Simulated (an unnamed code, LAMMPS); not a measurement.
# Site preference of a vacancy of O in amorphous ZrO2 (84 atoms), part 2 of 3

At which site of amorphous ZrO2 (84 atoms) does a vacancy of O cost least, and what about the site decides it?

unnamed code; Kohn-Sham DFT, PBE, PAW (set soft_2), plane waves.

The cell: 28 Zr and 56 O. The quench rate of 50 K/ps is many orders above laboratory rates. The network of bonds at the start is that of the classical potential that made the cell. Only the Γ point is sampled, in a cell whose shortest periodic width is 10 Å.

So far. Step 2 (Single point at the start): The r.m.s. force at the start is 0.36 eV/Å. Step 3 (Relaxation): The relaxation converged after 8 steps, 1.82 eV below its start, with a largest force component of 0.039 eV/Å.

## (5) Vacancy of O, site O36

The site has 2 bonded neighbours (Zr2) at 2.07 Å on average, by cutoffs that count no bonds between two metal atoms or like ions. The change is made in the relaxed cell and the atoms are relaxed again.

input.yaml reads:

```yaml
crystal:
  lattice:
    - [10.3283, 0.0, 0.0]
    - [0.0, 10.3283, 0.0]
    - [0.0, 0.0, 10.3283]
  atoms:
    [... atom lines 1 to 32 left out ...]
    - { symbol: O, position: [0.70209, 0.46477, 0.79594] }
    - { symbol: O, position: [0.54067, 0.89953, 0.25677] }
    - { symbol: O, position: [0.88561, 0.67266, 0.90514] }
    - { symbol: O, position: [0.98949, 0.22706, 0.79247] }
    - { symbol: O, position: [0.32061, 0.78809, 0.75912] }
    - { symbol: O, position: [0.33422, 0.32661, 0.85552] }
    - { symbol: O, position: [0.53047, 0.28985, 0.70043] }
    [... atom lines 40 to 83 left out ...]
kpoints:
  mp_grid: { grid: [1, 1, 1] }
hamiltonian:
  xc: pbe
scf:
  occupations: { method: fermi_dirac, width: 0.025 }
output:
  forces: true
  eigenvalues: true
relax:
  f_tol: 0.05
  max_steps: 90
```

Command:

```sh
> dft run input.yaml --threads 4 --pin off --max-ram 8192MiB --backend cpu --events-out ev --progress --plain --runs-dir out
```

Numbers of over 12 decimals in the logs are rounded to 6 here.

Log:

```text
[...]
Crystal: 83 atoms, lattice volume = 1101.759 Å³
Basis set: ecut = 420 eV, 21559 PW (Γ), exchange–correlation on 144×144×144 points (8 copies of the dense FFT grid, shifted against one another)
Bands: 416, of which v1, the nominal top of the filled ones, is band 333 counted from 1 (332 counted from 0)
Symmetry: 1 space group operations
[...]
k-points: 1
[...]
SCF iter   1: F=—  HF=-148487.834599 eV  |F-HF|=—  |Δ(HF+E_count)|=         —  Δρ=4.37e-3  dr2=1.81e-1  ethr=1.77e-3  ⟨swp⟩=4.0  Hψ=1518  notcnv=0  defer=46
[...]
SCF iter   7: F=-148487.820537 eV  HF=-148487.820534 eV  |F-HF|=3.73e-6  |Δ(HF+E_count)|=   7.91e-6  Δρ=2.38e-5  dr2=8.97e-6  ethr=9.38e-9  ⟨swp⟩=10.0  Hψ=1692  notcnv=0
SCF 1 converged in 7 iterations: F = -148487.820537 eV  dr2 = 8.97e-6
[...]
relax step   1: F+E_penalty+E_count = -148487.82053743 eV  Δ(F+E_penalty+E_count) = +0.000e0 eV  max|allowed force component| = 9.303e-1 eV/Å  Δτ_max = 0.0000 Å  (7 SCF iters, dr2 threshold 6.25e-5 eV, accepted)
[...]
relax step   2: F+E_penalty+E_count = -148487.97323078 eV  Δ(F+E_penalty+E_count) = -1.527e-1 eV  max|allowed force component| = 4.553e-1 eV/Å  Δτ_max = 0.1732 Å  (6 SCF iters, dr2 threshold 5.41e-5 eV, accepted)
[...]
relax step   3: F+E_penalty+E_count = -148488.04026533 eV  Δ(F+E_penalty+E_count) = -6.703e-2 eV  max|allowed force component| = 2.044e-1 eV/Å  Δτ_max = 0.0352 Å  (6 SCF iters, dr2 threshold 1.30e-5 eV, accepted)
relax step   4: F+E_penalty+E_count = -148488.02338092 eV  Δ(F+E_penalty+E_count) = +1.688e-2 eV  max|allowed force component| = 5.517e-1 eV/Å  Δτ_max = 0.2000 Å  (8 SCF iters, dr2 threshold 8.42e-6 eV, rejected (line search))
relax step   5: F+E_penalty+E_count = -148488.10508020 eV  Δ(F+E_penalty+E_count) = -6.481e-2 eV  max|allowed force component| = 8.033e-2 eV/Å  Δτ_max = 0.0976 Å  (10 SCF iters, accepted)
relax step   6: F+E_penalty+E_count = -148488.12632000 eV  Δ(F+E_penalty+E_count) = -2.124e-2 eV  max|allowed force component| = 1.217e-1 eV/Å  Δτ_max = 0.1000 Å  (9 SCF iters, accepted)
relax step   7: F+E_penalty+E_count = -148488.13070456 eV  Δ(F+E_penalty+E_count) = -4.385e-3 eV  max|allowed force component| = 7.108e-2 eV/Å  Δτ_max = 0.0434 Å  (9 SCF iters, accepted)
[...]
relax step   8: F+E_penalty+E_count = -148488.13393435 eV  Δ(F+E_penalty+E_count) = -3.230e-3 eV  max|allowed force component| = 3.864e-2 eV/Å  Δτ_max = 0.0112 Å  (7 SCF iters, accepted)
SCF converged after 7 iterations
Free energy (F): -148488.133934 eV
[...]
Internal energy: -148488.133934 eV  (E = F + TS)
E sigma→0 (E₀):  -148488.133934 eV
Entropy (-TS):   -0.000000 eV (-0.000 meV/atom)
Fermi energy:    11.953911 eV
[...]
--- Forces (eV/Å), atoms counted from 1 ---
  atom   1  Zr    -0.00779720    -0.00162356     0.00970248
  atom   2  Zr    -0.00956076     0.00362001    -0.00714490
  atom   3  Zr    -0.01764791    -0.01746581     0.01970525
  atom   4  Zr     0.02217354     0.00155832    -0.03303135
  atom   5  Zr     0.00594991     0.01849045    -0.02017589
  atom   6  Zr     0.00167913    -0.02837605     0.00842521
  atom   7  Zr    -0.01228884     0.00074477     0.00075688
  atom   8  Zr     0.02140414     0.01724755    -0.00315383
  atom   9  Zr    -0.00545108    -0.00563046     0.01012372
  atom  10  Zr     0.00022131    -0.00272294    -0.00217604
  atom  11  Zr    -0.00259307     0.00002234    -0.02411213
  atom  12  Zr    -0.00566225     0.01280595     0.00606526
  atom  13  Zr     0.00522702     0.00669559     0.00467382
  atom  14  Zr     0.00365126     0.01118383     0.00490178
[...]
atom  82  O     -0.00873933     0.00864202     0.00946386
  atom  83  O     -0.00208466    -0.00539309    -0.00645863
  max |Σ_I F_I| component: 7.44e-5 eV/Å
--- Band table (eV) ---
[...]
--- Relaxed structure (8 steps of the walk, 7 accepted, 0 SCFs on fresh bases) ---
  F+E_penalty+E_count = -148488.13393435 eV   max|allowed force component| = 3.864e-2 eV/Å
  atoms:
    - { symbol: Zr, position: [0.819956, 0.618299, 0.727327] }
    - { symbol: Zr, position: [0.801147, 0.293759, 0.744910] }
    - { symbol: Zr, position: [0.395820, 0.145948, 0.771160] }
    - { symbol: Zr, position: [0.234497, 0.702373, 0.907403] }
[...]
- { symbol: O, position: [0.503945, 0.355605, 0.114825] }
```

Run time: 12 min. Hardware: 4 threads of Intel Xeon at 2.50GHz (Skylake/Cascade Lake), shared host; peak memory 1.6 GiB; 15 min of CPU time.

The relaxation converged after 8 steps, 0.313 eV below its start, with a largest force component of 0.039 eV/Å.

The surroundings of the place of the removed atom, after relaxation: 10 atoms, nearest first, with positions taken from that point. Atoms keep their numbers of the cell before the removal, where the removed atom was number 36.

```csv
atom,x,y,z,distance (Å),bonds
Zr18,0.99,-1.95,0.63,2.28,5
Zr13,0.05,2.29,0.18,2.30,5
O59,-1.96,1.57,0.69,2.60,3
Zr20,-2.83,-0.15,-0.18,2.84,5
O72,1.07,2.13,-1.57,2.85,3
O40,0.66,-1.30,2.62,2.99,3
O78,0.14,-2.80,-1.11,3.01,3
O61,0.33,2.10,2.38,3.19,3
O82,2.89,-1.09,1.05,3.26,3
O81,-0.82,-3.07,1.22,3.40,4
```

The column of bonds counts only the pairs O-Zr within 2.82 Å; other neighbours, such as metal atoms beside each other in a compound, aren't counted, and periodic images can show an atom twice.

The largest move is 0.29 Å, by Zr18.

## (6) Vacancy of O, site O74

The site has 4 bonded neighbours (Zr4) at 2.26 Å on average. 

Input and log are left out; they have the form of those shown for this kind of step.

The job ended after 6.6 min (4 threads of Intel Xeon at 2.50GHz (Skylake/Cascade Lake), shared host; peak memory 1.6 GiB).

The relaxation converged after 5 steps, 0.0921 eV below its start, with a largest force component of 0.042 eV/Å.

The surroundings of the place of the removed atom, after relaxation: 10 atoms, nearest first, with positions taken from that point. Atoms keep their numbers of the cell before the removal, where the removed atom was number 74.

| atom | x | y | z | distance (Å) | bonds |
| --- | --- | --- | --- | --- | --- |
| Zr5 | -0.85 | -1.91 | 0.45 | 2.14 | 5 |
| Zr28 | 1.14 | 1.20 | 1.43 | 2.18 | 5 |
| Zr17 | -1.69 | 1.36 | -0.55 | 2.24 | 5 |
| Zr4 | 1.52 | 0.39 | -1.95 | 2.50 | 5 |
| O43 | 0.18 | 1.97 | -1.74 | 2.64 | 3 |
| O60 | -0.42 | 2.45 | 0.89 | 2.64 | 3 |
| O53 | 2.58 | 0.94 | -0.11 | 2.75 | 3 |
| O35 | -2.02 | -0.01 | -1.92 | 2.78 | 2 |
| O69 | 0.28 | -2.50 | -1.20 | 2.78 | 3 |
| O29 | 1.26 | -2.14 | 1.35 | 2.83 | 3 |

The column of bonds counts only the pairs O-Zr within 2.82 Å; other neighbours, such as metal atoms beside each other in a compound, aren't counted, and periodic images can show an atom twice.

The largest move is 0.13 Å, by O35.

## (7) Vacancy of O, site O43

The site has 3 bonded neighbours (Zr3) at 2.13 Å on average. 

input.yaml, the sections that differ from step 5:

```yaml
crystal:
  lattice:
    - [10.3283, 0.0, 0.0]
    - [0.0, 10.3283, 0.0]
    - [0.0, 0.0, 10.3283]
  atoms:
    [... atom lines 1 to 39 left out ...]
    - { symbol: O, position: [0.53047, 0.28985, 0.70043] }
    - { symbol: O, position: [0.00066, 0.29405, 0.21839] }
    - { symbol: O, position: [0.4849, 0.10951, 0.94687] }
    - { symbol: O, position: [0.67805, 0.07999, 0.11474] }
    - { symbol: O, position: [0.61098, 0.58363, 0.02733] }
    - { symbol: O, position: [0.09308, 0.70478, 0.38859] }
    - { symbol: O, position: [0.1601, 0.58921, 0.76323] }
    [... atom lines 47 to 83 left out ...]
# kpoints, hamiltonian, scf, output, relax: as in step 5
```

Log:

```text
[...]
Crystal: 83 atoms, lattice volume = 1101.759 Å³
Basis set: ecut = 420 eV, 21559 PW (Γ), exchange–correlation on 144×144×144 points (8 copies of the dense FFT grid, shifted against one another)
Bands: 416, of which v1, the nominal top of the filled ones, is band 333 counted from 1 (332 counted from 0)
Symmetry: 1 space group operations
[...]
k-points: 1
[...]
SCF iter   1: F=—  HF=-148487.967859 eV  |F-HF|=—  |Δ(HF+E_count)|=         —  Δρ=4.91e-3  dr2=5.06e-1  ethr=1.77e-3  ⟨swp⟩=4.0  Hψ=1515  notcnv=0  defer=48
[...]
SCF iter   6: F=—  HF=-148487.878611 eV  |F-HF|=—  |Δ(HF+E_count)|=   6.10e-6  Δρ=1.08e-4  dr2=1.31e-4  ethr=8.17e-8  ⟨swp⟩=2.0  Hψ=565  notcnv=0  defer=68
SCF iter   7: F=-148487.878634 eV  HF=-148487.878628 eV  |F-HF|=6.26e-6  |Δ(HF+E_count)|=   1.68e-5  Δρ=2.80e-5  dr2=1.30e-5  ethr=9.38e-9  ⟨swp⟩=9.0  Hψ=1820  notcnv=0
SCF 1 converged in 7 iterations: F = -148487.878634 eV  dr2 = 1.30e-5
[...]
relax step   1: F+E_penalty+E_count = -148487.87863403 eV  Δ(F+E_penalty+E_count) = +0.000e0 eV  max|allowed force component| = 4.960e-1 eV/Å  Δτ_max = 0.0000 Å  (7 SCF iters, dr2 threshold 6.25e-5 eV, accepted)
[...]
relax step   2: F+E_penalty+E_count = -148487.95841478 eV  Δ(F+E_penalty+E_count) = -7.978e-2 eV  max|allowed force component| = 3.522e-1 eV/Å  Δτ_max = 0.0762 Å  (6 SCF iters, dr2 threshold 1.54e-5 eV, accepted)
[...]
relax step   3: F+E_penalty+E_count = -148487.98257249 eV  Δ(F+E_penalty+E_count) = -2.416e-2 eV  max|allowed force component| = 1.829e-1 eV/Å  Δτ_max = 0.0239 Å  (6 SCF iters, dr2 threshold 7.75e-6 eV, accepted)
relax step   4: F+E_penalty+E_count = -148487.82461215 eV  Δ(F+E_penalty+E_count) = +1.580e-1 eV  max|allowed force component| = 4.769e-1 eV/Å  Δτ_max = 0.2000 Å  (8 SCF iters, dr2 threshold 9.01e-6 eV, rejected (line search))
relax step   5: F+E_penalty+E_count = -148488.00615000 eV  Δ(F+E_penalty+E_count) = -2.358e-2 eV  max|allowed force component| = 1.040e-1 eV/Å  Δτ_max = 0.0678 Å  (10 SCF iters, accepted)
relax step   6: F+E_penalty+E_count = -148488.01057514 eV  Δ(F+E_penalty+E_count) = -4.425e-3 eV  max|allowed force component| = 6.954e-2 eV/Å  Δτ_max = 0.0163 Å  (5 SCF iters, dr2 threshold 2.92e-6 eV, accepted)
relax step   7: F+E_penalty+E_count = -148487.99649198 eV  Δ(F+E_penalty+E_count) = +1.408e-2 eV  max|allowed force component| = 2.303e-1 eV/Å  Δτ_max = 0.1500 Å  (10 SCF iters, rejected (line search))
relax step   8: F+E_penalty+E_count = -148488.01856508 eV  Δ(F+E_penalty+E_count) = -7.990e-3 eV  max|allowed force component| = 4.390e-2 eV/Å  Δτ_max = 0.0745 Å  (9 SCF iters, accepted)
relax step   9: F+E_penalty+E_count = -148488.02094425 eV  Δ(F+E_penalty+E_count) = -2.379e-3 eV  max|allowed force component| = 8.399e-2 eV/Å  Δτ_max = 0.0541 Å  (8 SCF iters, accepted)
relax step  10: F+E_penalty+E_count = -148488.02565874 eV  Δ(F+E_penalty+E_count) = -4.714e-3 eV  max|allowed force component| = 9.018e-2 eV/Å  Δτ_max = 0.0772 Å  (7 SCF iters, dr2 threshold 2.81e-6 eV, accepted)
relax step  11: F+E_penalty+E_count = -148488.01669552 eV  Δ(F+E_penalty+E_count) = +8.963e-3 eV  max|allowed force component| = 2.394e-1 eV/Å  Δτ_max = 0.1630 Å  (7 SCF iters, dr2 threshold 8.13e-6 eV, rejected (line search))
relax step  12: F+E_penalty+E_count = -148488.02048229 eV  Δ(F+E_penalty+E_count) = +5.176e-3 eV  max|allowed force component| = 2.003e-1 eV/Å  Δτ_max = 0.0815 Å  (9 SCF iters, rejected (line search))
relax step  13: F+E_penalty+E_count = -148488.03156995 eV  Δ(F+E_penalty+E_count) = -5.911e-3 eV  max|allowed force component| = 4.098e-2 eV/Å  Δτ_max = 0.0397 Å  (8 SCF iters, accepted)
relax step  14: F+E_penalty+E_count = -148488.03303069 eV  Δ(F+E_penalty+E_count) = -1.461e-3 eV  max|allowed force component| = 7.950e-2 eV/Å  Δτ_max = 0.0531 Å  (8 SCF iters, accepted)
relax step  15: F+E_penalty+E_count = -148488.03367547 eV  Δ(F+E_penalty+E_count) = -6.448e-4 eV  max|allowed force component| = 7.937e-2 eV/Å  Δτ_max = 0.0060 Å  (7 SCF iters, accepted)
relax step  16: F+E_penalty+E_count = -148488.01601257 eV  Δ(F+E_penalty+E_count) = +1.766e-2 eV  max|allowed force component| = 1.708e-1 eV/Å  Δτ_max = 0.0534 Å  (7 SCF iters, dr2 threshold 6.28e-6 eV, rejected (line search))
[...]
relax step  17: F+E_penalty+E_count = -148488.03436427 eV  Δ(F+E_penalty+E_count) = -6.888e-4 eV  max|allowed force component| = 1.283e-2 eV/Å  Δτ_max = 0.0109 Å  (9 SCF iters, accepted)
SCF converged after 9 iterations
Free energy (F): -148488.034364 eV
[...]
Internal energy: -148488.034364 eV  (E = F + TS)
E sigma→0 (E₀):  -148488.034364 eV
Entropy (-TS):   -0.000000 eV (-0.000 meV/atom)
Fermi energy:    11.935488 eV
[...]
Σ components = -148488.034364   (vs F -148488.034364, Δ=0.00e0)
--- Forces (eV/Å), atoms counted from 1 ---
  atom   1  Zr     0.00088068    -0.00223044     0.00890708
  atom   2  Zr    -0.00110268     0.00524317     0.00879544
  atom   3  Zr     0.00101624    -0.00221141    -0.00033112
  atom   4  Zr    -0.00733700    -0.00040936     0.01056272
[...]
atom  83  O     -0.00419094    -0.00164876     0.00017884
  max |Σ_I F_I| component: 6.45e-5 eV/Å
--- Band table (eV) ---
[...]
--- Relaxed structure (17 steps of the walk, 12 accepted, 0 SCFs on fresh bases) ---
  F+E_penalty+E_count = -148488.03436427 eV   max|allowed force component| = 1.283e-2 eV/Å
  atoms:
    - { symbol: Zr, position: [0.822309, 0.620032, 0.727664] }
    - { symbol: Zr, position: [0.803757, 0.296226, 0.744361] }
    - { symbol: Zr, position: [0.393368, 0.145735, 0.773342] }
    - { symbol: Zr, position: [0.239473, 0.704874, 0.911647] }
[...]
- { symbol: O, position: [0.501753, 0.347108, 0.113615] }
```

The job ended after 21 min (4 threads; peak memory 1.6 GiB; 29 min of CPU time).

The relaxation converged after 17 steps, 0.156 eV below its start, with a largest force component of 0.013 eV/Å.

The surroundings of the place of the removed atom, after relaxation: 12 atoms, nearest first, with positions taken from that point. Atoms keep their numbers of the cell before the removal, where the removed atom was number 43.

```csv
atom,x,y,z,distance (Å),bonds
Zr4,1.39,-1.61,-0.15,2.13,5
Zr17,-1.81,-0.67,1.20,2.27,5
Zr11,-1.02,1.85,-0.84,2.28,6
O74,-0.10,-1.97,1.66,2.58,4
O52,-2.59,0.92,0.17,2.76,3
O60,-0.59,0.46,2.69,2.79,3
O38,2.28,-0.60,-1.59,2.84,3
O56,-0.93,0.89,-2.65,2.94,3
O35,-2.23,-1.97,-0.23,2.99,2
O68,1.02,2.35,-1.64,3.05,3
O53,2.48,-0.98,1.60,3.11,3
O83,-0.92,2.78,1.11,3.13,3
```

The column of bonds counts only the pairs O-Zr within 2.82 Å; other neighbours, such as metal atoms beside each other in a compound, aren't counted, and periodic images can show an atom twice.

The largest move is 0.38 Å, by O64.

## (8) Vacancy of O, site O67

The site has 3 bonded neighbours (Zr3) at 2.11 Å on average. 

input.yaml, the sections that differ from step 7:

```yaml
crystal:
  lattice:
    - [10.3283, 0.0, 0.0]
    - [0.0, 10.3283, 0.0]
    - [0.0, 0.0, 10.3283]
  atoms:
    [... atom lines 1 to 63 left out ...]
    - { symbol: O, position: [0.76168, 0.09036, 0.72193] }
    - { symbol: O, position: [0.57694, 0.8393, 0.93387] }
    - { symbol: O, position: [0.28606, 0.1987, 0.11855] }
    - { symbol: O, position: [0.21183, 0.08605, 0.76667] }
    - { symbol: O, position: [0.11646, 0.41682, 0.98073] }
    - { symbol: O, position: [0.75147, 0.59555, 0.53487] }
    - { symbol: O, position: [0.50366, 0.80944, 0.53241] }
    [... atom lines 71 to 83 left out ...]
# kpoints, hamiltonian, scf, output, relax: as in step 7
```

Log:

```text
[...]
Crystal: 83 atoms, lattice volume = 1101.759 Å³
Basis set: ecut = 420 eV, 21559 PW (Γ), exchange–correlation on 144×144×144 points (8 copies of the dense FFT grid, shifted against one another)
Bands: 416, of which v1, the nominal top of the filled ones, is band 333 counted from 1 (332 counted from 0)
Symmetry: 1 space group operations
[...]
k-points: 1
[...]
SCF iter   1: F=—  HF=-148488.331646 eV  |F-HF|=—  |Δ(HF+E_count)|=         —  Δρ=4.65e-3  dr2=3.15e-1  ethr=1.77e-3  ⟨swp⟩=5.0  Hψ=1522  notcnv=0  defer=46
[...]
SCF iter   6: F=—  HF=-148488.290178 eV  |F-HF|=—  |Δ(HF+E_count)|=   2.13e-5  Δρ=9.13e-5  dr2=9.11e-5  ethr=4.82e-8  ⟨swp⟩=2.0  Hψ=560  notcnv=0  defer=73
SCF iter   7: F=-148488.290189 eV  HF=-148488.290185 eV  |F-HF|=3.95e-6  |Δ(HF+E_count)|=   7.25e-6  Δρ=2.46e-5  dr2=1.00e-5  ethr=9.38e-9  ⟨swp⟩=11.0  Hψ=1583  notcnv=0
SCF 1 converged in 7 iterations: F = -148488.290189 eV  dr2 = 1.00e-5
[...]
relax step   1: F+E_penalty+E_count = -148488.29018932 eV  Δ(F+E_penalty+E_count) = +0.000e0 eV  max|allowed force component| = 6.363e-1 eV/Å  Δτ_max = 0.0000 Å  (7 SCF iters, dr2 threshold 6.25e-5 eV, accepted)
[...]
relax step   2: F+E_penalty+E_count = -148488.39124690 eV  Δ(F+E_penalty+E_count) = -1.011e-1 eV  max|allowed force component| = 6.208e-1 eV/Å  Δτ_max = 0.1615 Å  (7 SCF iters, dr2 threshold 2.53e-5 eV, accepted)
[...]
relax step   3: F+E_penalty+E_count = -148488.45470226 eV  Δ(F+E_penalty+E_count) = -6.346e-2 eV  max|allowed force component| = 2.136e-1 eV/Å  Δτ_max = 0.0432 Å  (5 SCF iters, dr2 threshold 2.41e-5 eV, accepted)
relax step   4: F+E_penalty+E_count = -148488.30499068 eV  Δ(F+E_penalty+E_count) = +1.497e-1 eV  max|allowed force component| = 5.249e-1 eV/Å  Δτ_max = 0.2000 Å  (8 SCF iters, dr2 threshold 5.40e-6 eV, rejected (line search))
relax step   5: F+E_penalty+E_count = -148488.48684786 eV  Δ(F+E_penalty+E_count) = -3.215e-2 eV  max|allowed force component| = 7.194e-2 eV/Å  Δτ_max = 0.0628 Å  (11 SCF iters, accepted)
relax step   6: F+E_penalty+E_count = -148488.48975478 eV  Δ(F+E_penalty+E_count) = -2.907e-3 eV  max|allowed force component| = 5.322e-2 eV/Å  Δτ_max = 0.0126 Å  (8 SCF iters, accepted)
relax step   7: F+E_penalty+E_count = -148488.46596818 eV  Δ(F+E_penalty+E_count) = +2.379e-2 eV  max|allowed force component| = 2.301e-1 eV/Å  Δτ_max = 0.0842 Å  (10 SCF iters, rejected (line search))
[...]
relax step   8: F+E_penalty+E_count = -148488.49276855 eV  Δ(F+E_penalty+E_count) = -3.014e-3 eV  max|allowed force component| = 3.010e-2 eV/Å  Δτ_max = 0.0189 Å  (9 SCF iters, accepted)
SCF converged after 9 iterations
Free energy (F): -148488.492769 eV
[...]
Internal energy: -148488.492769 eV  (E = F + TS)
E sigma→0 (E₀):  -148488.492769 eV
Fermi energy:    11.783018 eV
[...]
Σ components = -148488.492769   (vs F -148488.492769, Δ=0.00e0)
--- Forces (eV/Å), atoms counted from 1 ---
  atom   1  Zr     0.00044584     0.02550067    -0.00353507
  atom   2  Zr     0.00270246     0.00679045     0.00923442
  atom   3  Zr     0.00715508    -0.00854892     0.00413784
  atom   4  Zr    -0.00408350     0.00543786     0.01052172
[...]
atom  83  O     -0.00468316     0.00103354     0.00287673
  max |Σ_I F_I| component: 8.56e-5 eV/Å
--- Band table (eV) ---
[...]
--- Relaxed structure (8 steps of the walk, 6 accepted, 0 SCFs on fresh bases) ---
  F+E_penalty+E_count = -148488.49276855 eV   max|allowed force component| = 3.010e-2 eV/Å
  atoms:
    - { symbol: Zr, position: [0.816390, 0.617871, 0.734566] }
    - { symbol: Zr, position: [0.802632, 0.292237, 0.742892] }
    - { symbol: Zr, position: [0.398594, 0.148384, 0.767889] }
    - { symbol: Zr, position: [0.231777, 0.706481, 0.909525] }
[...]
- { symbol: O, position: [0.501177, 0.352260, 0.110431] }
```

Wall time 11 min (4 threads); peak memory 1.6 GiB.

The relaxation converged after 8 steps, 0.203 eV below its start, with a largest force component of 0.030 eV/Å.

The surroundings of the place of the removed atom, after relaxation: 10 atoms, nearest first, with positions taken from that point. Atoms keep their numbers of the cell before the removal, where the removed atom was number 67.

| atom | x | y | z | distance (Å) | bonds |
| --- | --- | --- | --- | --- | --- |
| Zr15 | 2.02 | 0.27 | -0.37 | 2.07 | 5 |
| Zr14 | -0.87 | -0.38 | -1.94 | 2.16 | 5 |
| Zr1 | -1.68 | -0.78 | 1.28 | 2.25 | 5 |
| O47 | 1.79 | -0.97 | 1.48 | 2.52 | 3 |
| O70 | -2.24 | -1.00 | -0.70 | 2.55 | 2 |
| O46 | 1.14 | 0.12 | -2.28 | 2.55 | 3 |
| O54 | -0.47 | -2.50 | 1.10 | 2.77 | 3 |
| O56 | 0.32 | 2.68 | 0.66 | 2.78 | 3 |
| O30 | -1.48 | 1.55 | -1.98 | 2.92 | 3 |
| O75 | -2.53 | 1.20 | 0.97 | 2.97 | 3 |

The column of bonds counts only the pairs O-Zr within 2.82 Å; other neighbours, such as metal atoms beside each other in a compound, aren't counted, and periodic images can show an atom twice.

The largest move is 0.16 Å, by O47.

## (9) Vacancy of O, site O66

The site has 3 bonded neighbours (Zr3) at 2.14 Å on average. 

Input and log are left out; they have the form of those shown for this kind of step.

Run time: 9.9 min. Hardware: 4 threads of Intel Xeon at 2.50GHz (Skylake/Cascade Lake), shared host; peak memory 1.6 GiB; 16 min of CPU time.

The relaxation converged after 9 steps, 0.215 eV below its start, with a largest force component of 0.027 eV/Å.

[end of part 2 of 3]

[Logs are printed without paths, hosts, clocks, repeated set-up lines and the standing remarks that a program may print on its own settings, such as how far it seeks lower states.]

[Hosts, paths, dates, database ids (printed as entryN), source tags and the programs' standing remarks are cut or masked in the printed files.]
